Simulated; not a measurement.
# Rb on Pd(111): change of the work function, part 3 of 5

How does one ordered layer of Rb (bridge site) change the work function of Pd(111), and what dipole does each adsorbate carry?

Plane-wave DFT, PBE, built-in PAW (the session's first sound run).

So far, work function, upper face (eV): step 2 (the clean slab) 5.27; step 3 (17 atoms, coverage 0.25 ML, cell 2x2) 1.64.

### Step 5. The slab at 0.25 ML, atoms frozen

This step: plane-wave DFT, PBE, built-in PAW.

To see where the charge goes, the covered slab, the bare substrate and the adsorbate layer are each run at the same frozen positions and on the same grid.

input.yaml

```yaml
crystal:
  lattice:
    - [5.5012907577, 0.0, 0.0]
    - [2.7506453788, 4.7642575497, 0.0]
    - [0.0, 0.0, 28.3532667285]
  atoms:
    - { symbol: Pd, position: [0.0, 0.0, 0.3174237412] }
    - { symbol: Pd, position: [0.1666666666, 0.1666666667, 0.3966348095] }
    - { symbol: Pd, position: [0.332619561, 0.3345248556, 0.478136204] }
    - { symbol: Pd, position: [-0.0021092578, -0.0005491635, 0.55812578] }
    - { symbol: Pd, position: [0.0, 0.5, 0.3174237412] }
    - { symbol: Pd, position: [0.1666666667, 0.6666666667, 0.3966348095] }
    - { symbol: Pd, position: [0.3338927884, 0.8322144232, 0.477734123] }
    - { symbol: Pd, position: [-0.0001327914, 0.5002655827, 0.5612122004] }
    - { symbol: Pd, position: [0.5, 0.0, 0.3174237412] }
    - { symbol: Pd, position: [0.6666666666, 0.1666666667, 0.3966348095] }
    - { symbol: Pd, position: [0.8328555834, 0.3345248556, 0.478136204] }
    - { symbol: Pd, position: [0.5026584213, -0.0005491635, 0.55812578] }
    - { symbol: Pd, position: [0.5, 0.5, 0.3174237412] }
    - { symbol: Pd, position: [0.6666666666, 0.6666666667, 0.3966348095] }
    - { symbol: Pd, position: [0.8340676632, 0.8318646736, 0.4772817609] }
    - { symbol: Pd, position: [0.5005999698, 0.4988000603, 0.5612343945] }
    - { symbol: Rb, position: [0.2524669787, -0.0049339573, 0.6574632727] }
kpoints:
  mp_grid: { grid: [6, 6, 1] }
hamiltonian:
  xc: pbe
scf:
  occupations: { method: fermi_dirac, width: 0.1 }
  convergence: { dr2_threshold: 1.0e-08 }
efield:
  axis: 3
  dipole_correction: true
  ramp_position: 0.97
  ramp_width: 0.06
output:
  write_potential: true
  write_density: true
  volumetric_format: npy
```

Started as:

```
$ dft run input.yaml --threads 4 --pin off --max-ram 6144MiB --backend cpu --events-out ev --progress --plain --runs-dir out
```

Numbers of over 12 decimals in the logs are rounded to 6 here.

The log of the run:

```text
[...]
Crystal: 17 atoms, lattice volume = 743.127 Å³
Basis set: ecut = 420 eV, 14489 PW (Γ)
Bands: 179, of which v1, the nominal top of the filled ones, is band 149 counted from 1 (148 counted from 0)
Symmetry: 2 space group operations
[...]
k-points: 13 of 36 (time reversal used)
[...]
SCF iter   1: F=—  HF=-114830.613681 eV  |F-HF|=—  |Δ(HF+E_count)|=         —  Δρ=1.02e-2  dr2=8.77e0  ethr=1.77e-3  p=0.485 e·Å  D=1.18e-1 V/Å  ΔV_dip=-3.35 eV  dr2_dipole=1.65e0  V_vac-E_F(+/−)=1.51/4.86 eV  ⟨swp⟩=7.0  Hψ=9953  notcnv=0  defer=111
[...]
SCF iter  12: F=-114830.496359 eV  HF=-114830.496359 eV  |F-HF|=7.42e-10  |Δ(HF+E_count)|=   8.17e-8  Δρ=5.73e-7  dr2=4.53e-9  ethr=3.37e-12  p=0.522 e·Å  D=1.27e-1 V/Å  ΔV_dip=-3.61 eV  dr2_dipole=6.55e-11  V_vac-E_F(+/−)=1.65/5.25 eV  ⟨swp⟩=15.7  Hψ=8745  notcnv=0
SCF 1 converged in 12 iterations: F = -114830.496359 eV  dr2 = 4.53e-9
[...]
SCF converged after 12 iterations
Free energy (F): -114830.496359 eV
[...]
Internal energy: -114829.440551 eV  (E = F + TS)
E sigma→0 (E₀):  -114829.968455 eV
Entropy (-TS):   -1.055808 eV (-62.106 meV/atom)
Fermi energy:    4.503362 eV
Dipole field:    D = 0.127213 V/Å  (p = 0.522434 e·Å, saw-weighted, corrected)
Work function:   Φ+ = 1.6459 eV   Φ− = 5.2529 eV
[...]
--- Band table (eV; the first three rows and the last of 13) ---
  k-point 0: bands = [... 145 lower, 4.6716, 4.8157, 4.8287, 4.8361, 4.8464, 4.8502, 4.8540, 5.0096, ... 26 higher]
  k-point 1: bands = [... 145 lower, 4.5419, 4.5498, 4.6217, 4.6401, 4.6665, 4.6803, 4.6844, 5.2277, ... 26 higher]
  k-point 2: bands = [... 145 lower, 4.2692, 4.4185, 4.4337, 4.4450, 4.4629, 4.4689, 4.6570, 4.6642, ... 26 higher]
  k-point 12: bands = [... 145 lower, 4.2842, 4.3220, 4.3302, 4.3502, 4.3571, 4.4969, 4.5164, 4.9280, ... 26 higher]
```

It took 2.7 min on 4 threads of Arm Neoverse N1, shared host; peak memory 3.5 GiB.

The column dr2 measures how far the density is from self-consistency, as an energy; F and HF (Harris–Foulkes) agree once it is small.

Numbers from this step:

| Quantity | Value |
| --- | --- |
| energy at zero smearing | -114829.9685 eV |
| work function, upper face | 1.646 eV |
| dipole along the normal | 0.5224 e·Å |
| step between the vacuum levels | -3.607 eV |

The work function of the upper face is 1.65 eV.

### Step 6. The substrate of the 0.25 ML cell alone

System of this step: Rb/Pd(111), substrate alone, atoms held. The cell holds 16 atoms: 16 Pd. Cell: a = 5.501 Å, b = 5.501 Å, c = 28.353 Å, α = 90.0°, β = 90.0°, γ = 60.0°. Vacuum lies along c.

The second part, atoms unmoved.

Edit input.yaml of step 5 so:

```diff
@@ -11,3 +11,3 @@
     - { symbol: Pd, position: [0.0, 0.5, 0.3174237412] }
-    - { symbol: Pd, position: [0.1666666667, 0.6666666667, 0.3966348095] }
+    - { symbol: Pd, position: [0.1666666666, 0.6666666667, 0.3966348095] }
     - { symbol: Pd, position: [0.3338927884, 0.8322144232, 0.477734123] }
@@ -22,3 +22,2 @@
     - { symbol: Pd, position: [0.5005999698, 0.4988000603, 0.5612343945] }
-    - { symbol: Rb, position: [0.2524669787, -0.0049339573, 0.6574632727] }
 kpoints:
```

The log of the run:

```text
[...]
Crystal: 16 atoms, lattice volume = 743.127 Å³
Basis set: ecut = 420 eV, 14489 PW (Γ)
Bands: 173, of which v1, the nominal top of the filled ones, is band 144 counted from 1 (143 counted from 0)
Symmetry: 2 space group operations
[...]
k-points: 13 of 36 (time reversal used)
[...]
SCF iter   1: F=—  HF=-111561.873030 eV  |F-HF|=—  |Δ(HF+E_count)|=         —  Δρ=1.01e-2  dr2=5.34e0  ethr=1.77e-3  p=0.002 e·Å  D=5.53e-4 V/Å  ΔV_dip=-0.02 eV  dr2_dipole=6.23e-2  V_vac-E_F(+/−)=4.91/4.93 eV  ⟨swp⟩=7.5  Hψ=9579  notcnv=0  defer=77
[...]
SCF iter  12: F=-111561.733189 eV  HF=-111561.733189 eV  |F-HF|=4.45e-9  |Δ(HF+E_count)|=   4.76e-9  Δρ=5.14e-7  dr2=3.43e-9  ethr=3.47e-12  p=-0.003 e·Å  D=-8.52e-4 V/Å  ΔV_dip=0.02 eV  dr2_dipole=1.03e-12  V_vac-E_F(+/−)=5.27/5.25 eV  ⟨swp⟩=19.5  Hψ=8577  notcnv=0
SCF 1 converged in 12 iterations: F = -111561.733189 eV  dr2 = 3.43e-9
[...]
SCF converged after 12 iterations
Free energy (F): -111561.733189 eV
[...]
Internal energy: -111560.624766 eV  (E = F + TS)
E sigma→0 (E₀):  -111561.178977 eV
Entropy (-TS):   -1.108423 eV (-69.276 meV/atom)
Fermi energy:    2.697077 eV
Dipole field:    D = -0.000853 V/Å  (p = -0.003501 e·Å, saw-weighted, corrected)
Work function:   Φ+ = 5.2731 eV   Φ− = 5.2490 eV
[...]
--- Band table (eV; the first three rows and the last of 13) ---
  k-point 0: bands = [... 140 lower, 2.8578, 3.0321, 3.0334, 3.0339, 3.0571, 3.0680, 3.0772, 3.1137, ... 25 higher]
  k-point 1: bands = [... 140 lower, 2.7073, 2.7508, 2.7562, 2.8311, 2.8789, 2.8869, 2.8985, 3.4904, ... 25 higher]
  k-point 2: bands = [... 140 lower, 2.4264, 2.5401, 2.6203, 2.6654, 2.6719, 2.6735, 2.8394, 2.8582, ... 25 higher]
  k-point 12: bands = [... 140 lower, 2.4464, 2.4924, 2.5352, 2.5545, 2.5635, 2.5816, 2.6969, 2.7182, ... 25 higher]
```

Run time: 2.5 min. Hardware: 4 threads; peak memory 3.2 GiB; 8.7 min of CPU time.

This step gave:

```
energy at zero smearing        : -111561.1790 eV
work function, upper face      : 5.273 eV
work function, lower face      : 5.249 eV
dipole along the normal        : -0.003501 e·Å
step between the vacuum levels : 0.02417 eV
```

The work function of the upper face is 5.27 eV.

### Step 7. The adsorbate layer of the 0.25 ML cell alone

System of this step: Rb/Pd(111), adsorbate layer alone, atoms held. The cell holds 1 atom: 1 Rb. Cell: a = 5.501 Å, b = 5.501 Å, c = 28.353 Å, α = 90.0°, β = 90.0°, γ = 60.0°. Vacuum lies along c.

The third part; a free layer of atoms may carry a moment, so spin is on.

input.yaml, the sections that differ from step 6:

```yaml
crystal:
  lattice:
    - [5.5012907577, 0.0, 0.0]
    - [2.7506453788, 4.7642575497, 0.0]
    - [0.0, 0.0, 28.3532667285]
  atoms:
    - { symbol: Rb, position: [0.2524669787, -0.0049339573, 0.6574632727], spin: 1.0 }
magnetization:
  spin_polarized: true
# kpoints, hamiltonian, scf, efield, output: as in step 6
```

The log of the run:

```text
[...]
Crystal: 1 atoms, lattice volume = 743.127 Å³
Basis set: ecut = 420 eV, 14489 PW (Γ)
Bands: 9, of which v1, the nominal top of the filled ones, is band 5 counted from 1 (4 counted from 0)
Symmetry: 12 space group operations
k-points: 7 of 36
[...]
Starting moments: Σ|m| = 1 μB on 1 of 1 site
[...]
SCF iter   1: F=—  HF=-3266.940584 eV  |F-HF|=—  |Δ(HF+E_count)|=         —  Δρ=6.30e-3 (↑6.30e-3 ↓5.67e-3)  dr2=3.39e-2  dr2_m=2.43e-1  M=0.045 μB ∫|m|=0.059 μB  β_m=0.30  ethr=3.05e-4  p=-0.000 e·Å  D=-1.95e-10 V/Å  ΔV_dip=0.00 eV  dr2_dipole=9.17e-11  V_vac-E_F(+/−)=2.51/2.51 eV  ⟨swp⟩=1.4  Hψ=1429  notcnv=0
[...]
eigensolver tolerance schedule calibrated: the retry pair's looser diagonalisation under-reported the residual by θ = 0.19 (0.19/decade); ethr = c·dr2/N_el runs at the constant in force after the calibration composes with the one it found (an armed cap, an earlier calibration), c = 2.8e-2
[...]
SCF iter   2: F=—  HF=-3267.026629 eV  |F-HF|=—  |Δ(HF+E_count)|=   8.60e-2  Δρ=4.39e-3 (↑4.39e-3 ↓4.11e-3)  dr2=1.50e-2  dr2_m=1.22e-1  M=0.033 μB ∫|m|=0.043 μB  β_m=0.30  ethr=1.05e-4  p=-0.000 e·Å  D=-2.01e-6 V/Å  ΔV_dip=0.00 eV  dr2_dipole=1.91e-10  V_vac-E_F(+/−)=2.48/2.48 eV  ⟨swp⟩=2.1  Hψ=184  notcnv=0  κ⁻¹=1.0e0(r=1)
[...]
SCF iter   7: F=—  HF=-3267.112622 eV  |F-HF|=—  |Δ(HF+E_count)|=   2.68e-3  Δρ=7.65e-4 (↑7.65e-4 ↓7.64e-4)  dr2=5.66e-8  dr2_m=3.98e-3  M=0.008 μB ∫|m|=0.010 μB  β_m=0.32  ethr=6.14e-10  p=0.000 e·Å  D=2.97e-6 V/Å  ΔV_dip=-0.00 eV  dr2_dipole=3.43e-11  V_vac-E_F(+/−)=2.37/2.37 eV  ⟨swp⟩=3.4  Hψ=290  notcnv=0
[...]
spin-set hold released at iteration 7 (site moments contracting): the magnetisation degrees of freedom join the quasi-Newton model from the next iteration; the mixer history was flushed
SCF iter   8: F=—  HF=-3267.114041 eV  |F-HF|=—  |Δ(HF+E_count)|=   1.42e-3  Δρ=5.30e-4 (↑5.30e-4 ↓5.30e-4)  dr2=2.72e-8  dr2_m=1.91e-3  M=0.006 μB ∫|m|=0.008 μB  β_m=0.58  ethr=1.76e-10  p=0.000 e·Å  D=1.75e-6 V/Å  ΔV_dip=-0.00 eV  dr2_dipole=1.53e-12  V_vac-E_F(+/−)=2.37/2.37 eV  ⟨swp⟩=4.1  Hψ=302  notcnv=0  κ⁻¹=1.0e0(r=1)
density mixer auto → broyden: gapped, with few screened modes (density of states about μ 0.79 of a free-electron gas's, 10 screened modes)
SCF iter   9: F=—  HF=-3267.115350 eV  |F-HF|=—  |Δ(HF+E_count)|=   1.31e-3  Δρ=8.12e-6 (↑8.05e-6 ↓8.12e-6)  dr2=1.30e-9  dr2_m=4.45e-7  M=0.001 μB ∫|m|=0.001 μB  β_m=0.49  ethr=3.11e-11  p=0.000 e·Å  D=2.59e-6 V/Å  ΔV_dip=-0.00 eV  dr2_dipole=1.15e-11  V_vac-E_F(+/−)=2.37/2.37 eV  ⟨swp⟩=6.1  Hψ=909  notcnv=0  κ⁻¹=3.5e-5(r=2)
[...]
SCF iter  14: F=-3267.115353 eV  HF=-3267.115353 eV  |F-HF|=1.68e-11  |Δ(HF+E_count)|=  2.04e-10  Δρ=7.03e-9 (↑7.03e-9 ↓6.67e-9)  dr2=2.03e-13  dr2_m=3.05e-13  M=-0.000 μB ∫|m|=0.000 μB  ethr=1.00e-12  p=0.000 e·Å  D=2.00e-6 V/Å  ΔV_dip=-0.00 eV  dr2_dipole=3.80e-17  V_vac-E_F(+/−)=2.37/2.37 eV  ⟨swp⟩=2.6  Hψ=254  notcnv=0
SCF 1 converged in 14 iterations: F = -3267.115353 eV  dr2 = 2.03e-13
[...]
WARN: the starting moments were not kept: the SCF closed with an absolute magnetisation of 2.1e-6 μB, where they sum to 1 μB in size (1 site). That is at most 0.1 of that sum. Measured as dr2_m measures the in/out step, that magnetisation stands 2.2e-13 eV from none, at or under the dr2_threshold of 1.0e-8 eV: it is no larger than a step whose dr2_m would equal this threshold. The system may hold no moment; this SCF  [...]
[...]
this state was not tested for a lower state beside it, because the mixer in use, unlike msr1, does not test its closes by its own steps (another_mixer; see scf.mixing.algorithm and scf.lower_state_search)
SCF converged after 14 iterations
Magnetization: -0.0000 μB (4.5000 up, 4.5000 down)
Absolute magnetization: 0.0000 μB (∫|ρ↑−ρ↓|, with the PAW one-centre terms)
[...]
Per-site moments (μB) at R_I (Å): [(-1.2798340997852114e-7, 2.269282)]
Free energy (F): -3267.115353 eV
[...]
Internal energy: -3267.091203 eV  (E = F + TS)
E sigma→0 (E₀):  -3267.103278 eV
Entropy (-TS):   -0.024150 eV (-24.150 meV/atom)
Fermi energy:    -1.795764 eV
Dipole field:    D = 0.000002 V/Å  (p = 0.000008 e·Å, saw-weighted, corrected)
Work function:   Φ+ = 2.3669 eV   Φ− = 2.3669 eV
[...]
--- Band table (eV; the first three rows and the last of 14) ---
[...]
```

Wall time 15 s (4 threads); peak memory 0.79 GiB.

Numbers from this step:

```
energy at zero smearing   : -3267.1033 eV
work function, upper face : 2.367 eV
dipole along the normal   : 8.18e-6 e·Å
```

At this spacing and smearing the free layer keeps no moment.

### Step 8. Where the charge went at 0.25 ML

This step: plane-wave DFT, PBE, built-in PAW; density difference on adsorption.

The densities of the parts are taken from that of the whole and averaged over planes; the first moment of what is left gives the step in the potential.

Numbers from this step:

```
largest charge moved                 : 0.01022 e/Å²
potential step from the moved charge : -3.632 eV
```

The electron density difference oscillates, so the rows of the table below give means over windows of 1 Å about each position, cut where the curve ends. Its maxima inside the range that stand out by 2 % of the span (Å: e/Å³): 10.8: 2.4e-4, 11.7: 2.2e-4, 13.3: 7.4e-4, 13.9: 0.00141, 15.8: 0.00270, 17.0: 0.0148, 19.5: -0.00185. Its minima: 11.2: -5.3e-4, 12.7: -2.8e-4, 13.6: -1.0e-3, 15.5: -0.00352, 16.2: -0.00516, 18.2: -0.00477, 20.1: -0.00261.

Planar mean, whole system less its parts. The electron density difference by z; means over each step:

```
z (Å)  electron density difference (e/Å³)
    5                              6.5e-7
    6                              4.2e-6
    7                              1.1e-5
    8                             -2.8e-5
    9                              2.6e-5
   10                             -3.7e-5
   11                             -6.4e-5
   12                              8.7e-5
   13                              4.8e-5
   14                              3.5e-4
   15                            -0.00175
   16                             -7.2e-4
   17                              0.0113
   18                            -0.00184
   19                            -0.00342
   20                            -0.00235
   21                            -0.00143
   22                             -2.8e-4
   23                              3.0e-6
   24                              2.4e-5
   25                              1.1e-5
   26                              3.9e-6
   27                              1.1e-6
```

Planar mean, whole system less its parts. Electrons moved below z against z:

```
z (Å)  electrons moved below z (e/Å²)
    5                          3.2e-7
    6                          2.3e-6
    7                          1.1e-5
    8                          6.2e-7
    9                         -1.3e-6
   10                         -5.2e-5
   11                          5.3e-5
   12                          8.0e-6
   13                         -8.9e-5
   14                          3.1e-4
   15                         -4.4e-4
   16                        -0.00129
   17                         0.00477
   18                         0.00940
   19                         0.00501
   20                         0.00273
   21                          6.3e-4
   22                          4.0e-6
   23                         -5.0e-5
   24                         -2.6e-5
   25                         -9.1e-6
   26                         -2.7e-6
   27                         -8.0e-7
```

[end of part 3 of 5]

[Logs are printed without paths, hosts, clocks, repeated set-up lines and the standing remarks that a program may print on its own settings, such as how far it seeks lower states.]

[Hosts, paths, dates, database ids (printed as entryN), source tags and the programs' standing remarks are cut or masked in the printed files.]

[Maps of the electrostatic potential energy from the program leave out the sawtooth potential of an applied field or a dipole correction, so their vacuum need not be flat; planar profiles and work functions include it.]
